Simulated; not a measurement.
Records of electronic-structure calculations.

## A hypothetical structure for TiMnAg2S4

It takes space group I-42m (No. 121, tetragonal). The conventional cell has a = 5.500 Å, b = 5.500 Å, c = 11.232 Å, α = 90.00°, β = 90.00°, γ = 90.00°. Ag has 4 S at 2.49 Å nearest. Mn has 4 S at 2.35 Å nearest. Nearest to Ti lie 4 S at 2.28 Å. S has 1 Ti at 2.28 Å and 1 Mn at 2.35 Å and 2 Ag at 2.49 Å nearest. Farther neighbours and most contacts between anions are not listed.

```yaml
method: DFT, PBEsol, plane-wave PAW, files of the set soft_1, scalar-relativistic, ferromagnetic start, cell and ions relaxed at zero pressure; PAW set soft_1 (and 1 further level or step)
program: unnamed code
settings_of_one_run: cutoff 420 eV, 7×7×7 k-mesh, Fermi-Dirac occupations, smearing width 0.05 eV, collinear spin, PAW set soft 1, starting moments 0 0 4 1 0 0 0 0 μB
cost: 2 runs, 2.7 min in all on 4 threads of AMD EPYC 9R14 (Zen 4), shared host (the runs of this entry)
notes: The run is spin-polarised, with a total moment of 5.00 μB a cell (absolute 5.08).
space_group_relaxed: I-42m
conventional_cell: a = 5.500, b = 5.500, c = 11.232 Å; α = 90.0°, β = 90.0°, γ = 90.0°
volume_per_atom: 21.24 Å³ (guess 20.08)
total_moment: 5.00 μB in the cell of 8 atoms
```

TiMnAg2S4 relaxes to I-42m with a = 5.500, b = 5.500 and c = 11.232 Å. The guessed volume was 5 % too small.

[Logs are printed without paths, hosts, clocks, repeated set-up lines and the standing remarks that a program may print on its own settings, such as how far it seeks lower states.]

[Hosts, paths, dates, database ids (printed as entryN), source tags and the programs' standing remarks are cut or masked in the printed files.]
